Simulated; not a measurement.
## Zr(0001) / 4.25 Å vacuum / Zr(0001) under bias

Wanted: I(V), the biased transmission and the potential profile of Zr(0001) / 4.25 Å vacuum / Zr(0001).

Main program and level: unnamed code; plane-wave DFT, PBE, PAW files; density and current solved under bias between two reservoirs (Landauer), atoms on ideal sites; PAW set soft_1.

## Step 1: Starting point

The cell holds 20 atoms: 20 Zr. Its edges and angles: a = 3.232 Å, b = 3.232 Å, c = 64.573 Å, α = 90.0°, β = 90.0°, γ = 120.0°. It derives from Zr. Regions: left lead, 10 atoms (10 Zr); right lead, 10 atoms (10 Zr). Vacuum lies along c.

## Step 2: Current against voltage

The density is solved on a 7×7 mesh with one point along the slab's normal, since vacuum closes the cell; the transmission takes a finer 16×16 mesh, because tunnelling weighs small parts of the zone. The current is taken at 300 K, and the energy step of 0.036 eV resolves that Fermi function; the density is filled with the wider smearing of 0.1 eV, which the coarser mesh needs. The outer part of each lead acts as a reservoir.

File input.yaml:

```yaml
crystal:
  lattice:
    - [3.232, 0.0, 0.0]
    - [-1.616, 2.798994105, 0.0]
    - [0.0, 0.0, 64.573]
  atoms:
    - { symbol: Zr, position: [0.3333333333, 0.6666666667, 0.1084044415] }
    - { symbol: Zr, position: [0.6666666667, 0.3333333333, 0.1482585601] }
    - { symbol: Zr, position: [0.3333333333, 0.6666666667, 0.1881126787] }
    - { symbol: Zr, position: [0.6666666667, 0.3333333333, 0.2279667973] }
    - { symbol: Zr, position: [0.3333333333, 0.6666666667, 0.2678209159] }
    - { symbol: Zr, position: [0.6666666667, 0.3333333333, 0.3076750345] }
    - { symbol: Zr, position: [0.3333333333, 0.6666666667, 0.3475291531] }
    - { symbol: Zr, position: [0.6666666667, 0.3333333333, 0.3873832716] }
    - { symbol: Zr, position: [0.3333333333, 0.6666666667, 0.4272373902] }
    - { symbol: Zr, position: [0.6666666667, 0.3333333333, 0.4670915088] }
    - { symbol: Zr, position: [0.6666666667, 0.3333333333, 0.5329084912] }
    - { symbol: Zr, position: [0.3333333333, 0.6666666667, 0.5727626098] }
    - { symbol: Zr, position: [0.6666666667, 0.3333333333, 0.6126167284] }
    - { symbol: Zr, position: [0.3333333333, 0.6666666667, 0.6524708469] }
    - { symbol: Zr, position: [0.6666666667, 0.3333333333, 0.6923249655] }
    - { symbol: Zr, position: [0.3333333333, 0.6666666667, 0.7321790841] }
    - { symbol: Zr, position: [0.6666666667, 0.3333333333, 0.7720332027] }
    - { symbol: Zr, position: [0.3333333333, 0.6666666667, 0.8118873213] }
    - { symbol: Zr, position: [0.6666666667, 0.3333333333, 0.8517414399] }
    - { symbol: Zr, position: [0.3333333333, 0.6666666667, 0.8915955585] }
kpoints:
  mp_grid: { grid: [7, 7, 1] }
hamiltonian:
  xc: pbe
  pseudopotentials: { kind: paw, paw: { folder: soft_1 } }
scf:
  occupations: { method: fermi_dirac, width: 0.1 }
  max_iter: 80
output:
  current_voltage:
    leads: [[4, 6], [14, 16]]
    bias: [0.3, 0.6, 1.0, 1.5, 2.0]
    kmesh: [16, 16]
    de: 0.036
    electrode_ends: [9, 10]
  write_potential: true
  write_density: true
  volumetric_format: npy
  elf: true
```

On the command line:

```
> dft run input.yaml --threads 4 --pin off --max-ram 15360MiB --backend cpu --events-out ev --progress --plain --runs-dir out
```

Numbers of over 12 decimals in the logs are rounded to 6 here.

The log of the run:

```text
Engine: dft, aarch64-unknown-linux-gnu
Pseudopotentials: kind: paw
Pseudopotential: Zr, paw, valence charge 12, recommended cutoff 420 eV (normal), soft_1/Zr.paw
Functional definition: PBE
  parameter kappa = 0.804
  parameter beta = 0.066725
  exchange = pbe_x(kappa = kappa, mu = beta*pi^2/3)
  correlation = pbe_c(beta = beta)
Crystal: 20 atoms, lattice volume = 584.150 Å³
Basis set: ecut = 420 eV, 11615 PW (Γ)
Bands: 144, of which v1, the nominal top of the filled ones, is band 120 counted from 1 (119 counted from 0)
Symmetry: 12 space group operations
Space group: P-6m2 (ITA 187), of the structure as read, at distance tolerance 8.4e-5 Å
k-points: 8 of 49 (time reversal used)
Non-local potential: Zr, projectors of the file, l = 0: 3, l = 1: 2, l = 2: 2, l = 3: 1
PAW form: soft (Blöchl's): semilocal exchange-correlation on the pseudo side does not see the compensation charge
PAW one-centre angular grid: Zr, 590 points (default); XC on 64 Gauss nodes
Initial density: superposition of atomic densities (neutral atoms: chi_scale 0, normalization atom)
Initial wavefunctions: pseudopotential atomic-orbital guess
Functional: x = pbe(κ = 0.804, μ = 0.219515), c = pbe(β = 0.066725)
SCF iter   1: F=—  HF=-83680.876528 eV  |F-HF|=—  |Δ(HF+E_count)|=         —  Δρ=3.52e-2  dr2=2.93e2  ethr=3.10e-3  ⟨swp⟩=9.6  Hψ=5267  notcnv=0
preconditioner: auto → LDOS  [metal: Δε(μ)=0.028 eV  Ē_g=2.617 eV  σ=0.100 eV  W_gap=0.07  n_scr=138 (ndim 8)  ℏωp=13.7 eV  f_vac=0.153  D(μ)=30.74/eV (n_scr^D=320)  β→1.0]
SCF iter   2: F=—  HF=-83682.278920 eV  |F-HF|=—  |Δ(HF+E_count)|=    1.40e0  Δρ=3.61e-2  dr2=1.07e3  ethr=3.10e-3  ⟨swp⟩=11.5  Hψ=6872  notcnv=0  defer=1  recentre
SCF iter   3: F=—  HF=-83675.512598 eV  |F-HF|=—  |Δ(HF+E_count)|=    6.77e0  Δρ=1.73e-2  dr2=7.02e1  ethr=3.10e-3  ⟨swp⟩=11.8  Hψ=5736  notcnv=0  defer=2
SCF iter   4: F=—  HF=-83674.560257 eV  |F-HF|=—  |Δ(HF+E_count)|=   9.52e-1  Δρ=7.86e-3  dr2=4.77e1  ethr=3.10e-3  ⟨swp⟩=6.6  Hψ=2519  notcnv=0  defer=3
SCF iter   5: F=—  HF=-83674.458178 eV  |F-HF|=—  |Δ(HF+E_count)|=   1.02e-1  Δρ=4.55e-3  dr2=1.60e1  ethr=3.10e-3  ⟨swp⟩=1.8  Hψ=1323  notcnv=0
SCF iter   6: F=—  HF=-83674.369190 eV  |F-HF|=—  |Δ(HF+E_count)|=   8.90e-2  Δρ=7.90e-4  dr2=5.77e-2  ethr=3.10e-3  ⟨swp⟩=1.0  Hψ=1152  notcnv=0
SCF iter   7: F=—  HF=-83674.363697 eV  |F-HF|=—  |Δ(HF+E_count)|=   5.49e-3  Δρ=3.59e-4  dr2=1.18e-2  ethr=2.40e-5  ⟨swp⟩=5.9  Hψ=2679  notcnv=0
SCF iter   8: F=—  HF=-83674.363894 eV  |F-HF|=—  |Δ(HF+E_count)|=   1.97e-4  Δρ=1.81e-4  dr2=1.90e-2  ethr=4.94e-6  ⟨swp⟩=2.8  Hψ=1642  notcnv=0
SCF iter   9: F=—  HF=-83674.363860 eV  |F-HF|=—  |Δ(HF+E_count)|=   3.40e-5  Δρ=8.19e-5  dr2=5.40e-3  ethr=4.94e-6  ⟨swp⟩=1.0  Hψ=1152  notcnv=0
SCF iter  10: F=—  HF=-83674.363855 eV  |F-HF|=—  |Δ(HF+E_count)|=   4.88e-6  Δρ=3.62e-5  dr2=9.81e-4  ethr=2.25e-6  ⟨swp⟩=1.9  Hψ=1199  notcnv=0
SCF iter  11: F=—  HF=-83674.363851 eV  |F-HF|=—  |Δ(HF+E_count)|=   3.81e-6  Δρ=6.25e-6  dr2=1.26e-5  ethr=4.09e-7  ⟨swp⟩=3.2  Hψ=1637  notcnv=0
SCF iter  12: F=—  HF=-83674.363847 eV  |F-HF|=—  |Δ(HF+E_count)|=   3.93e-6  Δρ=2.98e-6  dr2=2.35e-7  ethr=5.26e-9  ⟨swp⟩=4.9  Hψ=2605  notcnv=0
SCF iter  13: F=-83674.363847 eV  HF=-83674.363847 eV  |F-HF|=5.62e-8  |Δ(HF+E_count)|=   1.79e-7  Δρ=1.35e-6  dr2=7.18e-8  ethr=4.17e-11  ⟨swp⟩=24.2  Hψ=4714  notcnv=0
SCF 1 converged in 13 iterations: F = -83674.363847 eV  dr2 = 7.18e-8
  greatest PAW one-centre occupation: 0.997 electrons in one spin orbital (limit 2), on the Zr atom at site 17 (counted from 0), in its partial waves of l = 0
bias +0 V, iteration  1: dr2 1.55e-1 eV, mean Fermi level 10.3572 eV
bias +0 V, iteration  2: dr2 1.43e-3 eV, mean Fermi level 10.3571 eV
bias +0 V, iteration  3: dr2 1.02e-4 eV, mean Fermi level 10.3593 eV
bias +0 V, iteration  4: dr2 1.84e-5 eV, mean Fermi level 10.3593 eV
bias +0 V, iteration  5: dr2 2.03e-6 eV, mean Fermi level 10.3592 eV
bias +0 V, iteration  6: dr2 6.96e-8 eV, mean Fermi level 10.3593 eV
bias +0.3 V, iteration  1: dr2 1.73e2 eV, mean Fermi level 10.3394 eV
bias +0.3 V, iteration  2: dr2 7.01e0 eV, mean Fermi level 10.3626 eV
bias +0.3 V, iteration  3: dr2 4.22e-1 eV, mean Fermi level 10.3617 eV
bias +0.3 V, iteration  4: dr2 2.21e-3 eV, mean Fermi level 10.3624 eV
bias +0.3 V, iteration  5: dr2 4.08e-4 eV, mean Fermi level 10.3625 eV
bias +0.3 V, iteration  6: dr2 1.86e-5 eV, mean Fermi level 10.3624 eV
bias +0.3 V, iteration  7: dr2 2.62e-6 eV, mean Fermi level 10.3625 eV
bias +0.3 V, iteration  8: dr2 2.70e-7 eV, mean Fermi level 10.3625 eV
bias +0.3 V, iteration  9: dr2 2.86e-8 eV, mean Fermi level 10.3625 eV
bias +0.6 V, iteration  1: dr2 5.20e-1 eV, mean Fermi level 10.3623 eV
bias +0.6 V, iteration  2: dr2 1.18e-1 eV, mean Fermi level 10.3656 eV
bias +0.6 V, iteration  3: dr2 1.11e-2 eV, mean Fermi level 10.3652 eV
bias +0.6 V, iteration  4: dr2 1.76e-3 eV, mean Fermi level 10.3654 eV
bias +0.6 V, iteration  5: dr2 9.10e-5 eV, mean Fermi level 10.3653 eV
bias +0.6 V, iteration  6: dr2 2.29e-5 eV, mean Fermi level 10.3653 eV
bias +0.6 V, iteration  7: dr2 1.97e-6 eV, mean Fermi level 10.3653 eV
bias +0.6 V, iteration  8: dr2 1.66e-7 eV, mean Fermi level 10.3653 eV
bias +0.6 V, iteration  9: dr2 4.61e-9 eV, mean Fermi level 10.3653 eV
bias +1 V, iteration  1: dr2 6.58e0 eV, mean Fermi level 10.3505 eV
bias +1 V, iteration  2: dr2 2.45e-1 eV, mean Fermi level 10.3541 eV
bias +1 V, iteration  3: dr2 2.78e-1 eV, mean Fermi level 10.3521 eV
bias +1 V, iteration  4: dr2 1.67e-2 eV, mean Fermi level 10.3530 eV
bias +1 V, iteration  5: dr2 8.47e-4 eV, mean Fermi level 10.3527 eV
bias +1 V, iteration  6: dr2 5.40e-4 eV, mean Fermi level 10.3523 eV
bias +1 V, iteration  7: dr2 3.30e-5 eV, mean Fermi level 10.3524 eV
bias +1 V, iteration  8: dr2 4.10e-6 eV, mean Fermi level 10.3524 eV
bias +1 V, iteration  9: dr2 5.77e-7 eV, mean Fermi level 10.3524 eV
bias +1 V, iteration 10: dr2 1.46e-7 eV, mean Fermi level 10.3524 eV
bias +1 V, iteration 11: dr2 1.78e-8 eV, mean Fermi level 10.3524 eV
bias +1.5 V, iteration  1: dr2 6.70e0 eV, mean Fermi level 10.3319 eV
bias +1.5 V, iteration  2: dr2 3.76e-1 eV, mean Fermi level 10.3397 eV
bias +1.5 V, iteration  3: dr2 4.48e-1 eV, mean Fermi level 10.3349 eV
bias +1.5 V, iteration  4: dr2 1.36e-2 eV, mean Fermi level 10.3368 eV
bias +1.5 V, iteration  5: dr2 3.88e-3 eV, mean Fermi level 10.3361 eV
[...]
bias +2 V, iteration  2: dr2 2.12e0 eV, mean Fermi level 10.3393 eV
bias +2 V, iteration  3: dr2 2.86e-1 eV, mean Fermi level 10.3376 eV
bias +2 V, iteration  4: dr2 6.70e-1 eV, mean Fermi level 10.3473 eV
bias +2 V, iteration  5: dr2 3.02e-2 eV, mean Fermi level 10.3419 eV
bias +2 V, iteration  6: dr2 7.21e-3 eV, mean Fermi level 10.3443 eV
bias +2 V, iteration  7: dr2 1.95e-3 eV, mean Fermi level 10.3431 eV
bias +2 V, iteration  8: dr2 5.94e-4 eV, mean Fermi level 10.3428 eV
bias +2 V, iteration  9: dr2 6.24e-5 eV, mean Fermi level 10.3429 eV
bias +2 V, iteration 10: dr2 3.12e-6 eV, mean Fermi level 10.3428 eV
bias +2 V, iteration 11: dr2 6.64e-7 eV, mean Fermi level 10.3428 eV
bias +2 V, iteration 12: dr2 2.45e-7 eV, mean Fermi level 10.3428 eV
bias +2 V, iteration 13: dr2 3.52e-8 eV, mean Fermi level 10.3428 eV
transmission: 114 of 1140 steps passed
transmission: 228 of 1140 steps passed
[...]
transmission: 1170 of 1170 steps passed
WARN: The output density's exchange-correlation potential varies sharply where the density is thin. Do not read a vacuum level from v_tot or v_xc, or from such a field of the output density. On a cell that repeats whose density bears no net charge and no dipole along the vacuum's axis use v_es (v_loc + v_h of the components); under efield.dipole_correction with no amplitude use v_es + v_field, which holds any externa [...]
SCF converged after 13 iterations
Free energy (F): -83674.363847 eV
Harris-Foulkes:  -83674.363847 eV  (|F-HF|=5.62e-8)
Internal energy: -83673.475745 eV  (E = F + TS)
E sigma→0 (E₀):  -83673.919796 eV
Entropy (-TS):   -0.888103 eV (-44.405 meV/atom)
Fermi energy:    10.362206 eV
--- Per-component energies (eV) ---
  E_band       = -2811.237062
  E_kinetic    = 6302.569952
  E_local      = -183564.148389  (includes V_loc(G=0)·N_el)
  E_nonlocal   = 1502.923624
  E_hartree    = 89237.347438
  E_xc         = -3084.153266
  E_vxc        = -3643.040979  (∫ρ·V_xc dr)
  E_paw        = -59277.414995  (= ΣΔE_a)
  E_vpaw       = -1884.333281  (= ΣTr[D̂ρ^β])
  E_aug_tail   = -0.000504  (compensation charges beyond the density's cutoff)
  E_ewald      = 65209.400394
  E_smearing   = -0.888103  (= −TS)
  E_closure    = -0.000000  (closes the sum)
  Σ components = -83674.363847   (vs F -83674.363847, Δ=0.00e0)
--- Band table (eV; the first three rows and the last of 8) ---
  k-point 0: bands = [... 116 lower, 11.0582, 11.0664, 11.0664, 11.0666, 11.0666, 11.1179, 11.1353, 11.1353, ... 20 higher]
  k-point 1: bands = [... 116 lower, 10.4781, 10.5088, 10.5202, 10.6329, 10.6336, 10.6908, 10.7045, 10.8325, ... 20 higher]
  k-point 2: bands = [... 116 lower, 9.8955, 9.8971, 10.0560, 10.3069, 10.3070, 10.5761, 10.6023, 10.6573, ... 20 higher]
  k-point 7: bands = [... 116 lower, 9.6955, 9.7404, 10.0543, 10.1400, 10.1447, 10.1962, 10.2313, 10.2854, ... 20 higher]
--- Current–voltage curve ---
  leads      : [4, 6] from 7.00 to 30.16 and [14, 16] from 34.41 to 57.57 Å, reservoirs outside 21.74 and 42.83
  electrodes : end at 30.16 and 34.41 Å
  density    : 273 bands, filled at a thermal energy of 1.000e-1 eV; current at 300 K
  bias (V)   current (A)   every other point   every other energy   edges, levels   drop (V)   electrons moved   misfit (meV)   iterations
        +0      0.0000e0            0.0000e0             0.0000e0        0.0000e0     +0.000            0.00e0           37.8   6
      +0.3     2.6645e-6           2.4012e-6            2.6621e-6       4.2326e-8     +0.233          -2.36e-3           60.5   9
      +0.6     3.3184e-6           2.2123e-6            3.3152e-6       1.8985e-7     +0.491          -4.58e-3           80.3   9
        +1     7.2508e-6           5.2478e-6            7.1466e-6       2.9321e-7     +0.796          -5.36e-3          139.5   11
      +1.5     1.3695e-5           1.1989e-5            1.3775e-5       3.5343e-7     +1.142          -3.27e-3          244.2   12
        +2     1.8164e-5           1.6432e-5            1.8216e-5       7.2185e-7     +1.584           1.22e-2          281.1   13
  At 0 V the conductance is 1.4489e-5 S, 1.6017e14 S/m².
```

The job ended after 20 min (4 threads of Arm Neoverse V2, shared host; peak memory 3.7 GiB).

In the SCF lines HF is the Harris–Foulkes energy and dr2 the Hartree energy of the density residual, in eV; the loop may stop once dr2 is under the threshold and the program's other checks hold. Hψ counts applications of the Hamiltonian.

Numbers from this step:

```
free energy                 : -83674.3638 eV
energy at zero smearing     : -83673.9198 eV
Fermi energy                : 10.36 eV
conductance at 0 V          : 1.60e14 S/m²
conductance at 0 V per cell : 0.1870 G₀
current at 0.3 V            : 2.66e-6 A
voltage drop at 0.3 V       : 0.2327 V
current at 0.6 V            : 3.32e-6 A
voltage drop at 0.6 V       : 0.4915 V
current at 1 V              : 7.25e-6 A
voltage drop at 1 V         : 0.7961 V
current at 1.5 V            : 1.37e-5 A
voltage drop at 1.5 V       : 1.142 V
current at 2 V              : 1.82e-5 A
voltage drop at 2 V         : 1.584 V
cell area                   : 9.046 Å²
```

Cell area 9.046 Å². Current through one cell, I against bias:

```
bias (V)  current through one cell, I (μA)
   0.000                                 0
   0.300                              2.66
   0.600                              3.32
   1.000                              7.25
   1.500                              13.7
   2.000                              18.2
```

Curves for up to five of the biases; the window between the two Fermi levels is ±V/2. Transmission per spin, zone mean against energy, zero at the mean Fermi level; read off at these points:

```
energy (eV)     0 V   0.3 V   0.6 V    1.5 V     2 V
      -1.20       -       -       -        -  0.0533
      -1.00       -       -       -   0.0609  0.0129
      -0.80       -       -       -  0.00605  0.0277
      -0.60       -       -       -   0.0597  0.0268
      -0.40       -  0.0448  0.0742    0.103   0.149
      -0.20  0.0901  0.0380  0.0661    0.243   0.322
      -0.14   0.114  0.0664  0.0559    0.295   0.306
       0.00   0.171  0.0940  0.0472    0.289   0.246
       0.20   0.313   0.152  0.0950    0.127   0.215
       0.25   0.369   0.192  0.0908    0.118   0.187
       0.40       -   0.332   0.118   0.0403  0.0491
       0.60       -       -       -   0.0149  0.0359
       0.80       -       -       -   0.0498  0.0149
       0.83       -       -       -    0.155  0.0182
       1.00       -       -       -    0.136  0.0239
       1.20       -       -       -        -  0.0839
```

The open channels of the leads at 0 V, zone mean by energy, zero at the Fermi level:

```
energy (eV)  channels left  channels right
     -0.288          0.410           0.410
     -0.252          0.363           0.363
     -0.216          0.387           0.387
     -0.180          0.469           0.469
     -0.144          0.516           0.516
     -0.108          0.703           0.703
     -0.072          0.656           0.656
     -0.036          0.703           0.703
      0.000          0.656           0.656
      0.036          0.711           0.711
      0.072          0.707           0.707
      0.108          0.805           0.805
      0.144          0.922           0.922
      0.180           1.09            1.09
      0.216           1.20            1.20
      0.252           1.32            1.32
      0.288           1.30            1.30
```

Table of Hartree potential energy less that at 0 V, planar mean by z:

```
z (Å)  0.3 V (eV)  0.6 V (eV)  1 V (eV)  1.5 V (eV)  2 V (eV)
  0.0      0.0018      0.0037   -0.0061     -0.0171  -0.00686
  2.5      0.0840       0.168     0.266       0.390     0.537
  5.0       0.153       0.306     0.494       0.728     0.986
  7.5       0.153       0.306     0.493       0.727     0.984
 10.0       0.153       0.305     0.492       0.724     0.981
 12.5       0.151       0.303     0.489       0.720     0.976
 15.0       0.147       0.296     0.478       0.703     0.958
 17.5       0.141       0.286     0.464       0.680     0.921
 20.0       0.132       0.271     0.426       0.615     0.870
 22.5       0.119       0.251     0.401       0.578     0.818
 25.0      0.0936       0.200     0.348       0.525     0.726
 27.5      0.0859       0.190     0.314       0.435     0.585
 30.0      0.0532       0.118     0.270       0.484     0.738
 32.5     -0.0323     -0.0791   -0.0936      -0.229    -0.572
 35.0     -0.0674      -0.139    -0.179      -0.262    -0.502
 37.5     -0.0902      -0.195    -0.274      -0.324    -0.512
 40.0     -0.0993      -0.217    -0.339      -0.468    -0.638
 42.5      -0.113      -0.241    -0.395      -0.578    -0.771
 45.0      -0.121      -0.252    -0.425      -0.626    -0.850
 47.5      -0.133      -0.272    -0.466      -0.694    -0.925
 50.0      -0.141      -0.285    -0.490      -0.743    -0.979
 52.5      -0.145      -0.291    -0.502      -0.765     -1.01
 55.0      -0.146      -0.293    -0.505      -0.770     -1.01
 57.5      -0.146      -0.293    -0.505      -0.770     -1.01
 60.0      -0.141      -0.281    -0.482      -0.732    -0.961
 62.5     -0.0663      -0.132    -0.232      -0.355    -0.458
```

Electrostatic potential energy in the ca plane at fractional y = 0.333, with atoms of Zr within 0.2 Å of it. With pseudopotentials it is smooth inside the atoms' cores, unlike the true potential.

Ten even steps from '0' (-46 eV) to '9' (15 eV), each cell a mean:
```
98889987533689988899985335899988899999999999
99999985100268999999861002689999999999999999
99999984000168999999850000589999999999999999
99999985100378999999862002689999999999999999
98888998644689988889986446899888899999999999
87678999888899876688998888998866789999999999
87567899999999875678999999998766789999999999
87778999888899887788998888999877789999999999
```
Columns run along c (16.0 Å, from fractional 0.72 to 0.97 of the cell; values clipped at the 3rd and 97th percentile), rows up along a (3.2 Å). Atoms in or near the plane, at fractional coordinates: Zr at (0.77, 0.67), Zr at (0.85, 0.67).

Valence density in the ca plane at fractional y = 0.333, with atoms of Zr within 0.2 Å of it. It is the smooth field of the valence electrons, not physical close to the nuclei.

Ten steps, logarithmic in the rise over the least value, from '0' (0.0 e/Å³) to '9' (4.1 e/Å³), each cell a mean:
```
33443334677643334433346776433344322100000000
33333346999853333333468998643333322100000000
33333347999964333333469999643333322100000000
33333346899853333333458998633333322100000000
34443334677543344433346776433444322100000000
35554333444333345543333443333455432100000000
45664333333333356653333333333566532100000000
34554333444333345543334444333455432100000000
```
Columns run along c (16.0 Å, from fractional 0.72 to 0.97 of the cell), rows up along a (3.2 Å). Atoms in or near the plane, at fractional coordinates: Zr at (0.77, 0.67), Zr at (0.85, 0.67).

ELF in the ca plane at fractional y = 0.333, with atoms of Zr within 0.2 Å of it. It is the smooth field of the valence electrons, not physical close to the nuclei.

Ten even steps from '0' (0.00) to '9' (0.77), each cell a mean:
```
32223422688423322233325885234322234432100000
66667526988943676676359889526765556542100000
88888637945953788886369459626887777643100000
66556525989833665565349889425654455542100000
32223322577423322233324774233332223432100000
23442243222233224422432222442244322322100000
23652245323454236522453234542256422221100000
22332243222233223322332222342234222322100000
```
Columns run along c (16.0 Å, from fractional 0.72 to 0.97 of the cell), rows up along a (3.2 Å). Atoms in or near the plane, at fractional coordinates: Zr at (0.77, 0.67), Zr at (0.85, 0.67).

The biased cycles converged, and the potential of a lead differs from one period to the next by at most 281 meV, more than the few hundredths of an eV wanted.

By hand: at 2 V the transmission averages 0.118 per spin between −V/2 and V/2, so I ≈ G0 T V = 7.748×10⁻⁵ S × 0.118 × 2 V = 1.8e-5 A, against 1.8e-5 A from the program's sum.

## Step 3: Differences of the sweep

This step: plane-wave DFT, PBE, PAW files; density and current solved under bias between two reservoirs (Landauer), differences of the sweep; PAW set soft_1.

Table of dI/dV by differences by bias:

```
bias (V)  dI/dV by differences (G0 a cell)
   0.150                             0.115
   0.450                            0.0281
   0.800                             0.127
   1.250                             0.166
   1.750                             0.115
```

(Part 1 of 2 ends here.)

[Logs are printed without paths, hosts, clocks, repeated set-up lines and the standing remarks that a program may print on its own settings, such as how far it seeks lower states.]

[Hosts, paths, dates, database ids (printed as entryN), source tags and the programs' standing remarks are cut or masked in the printed files.]
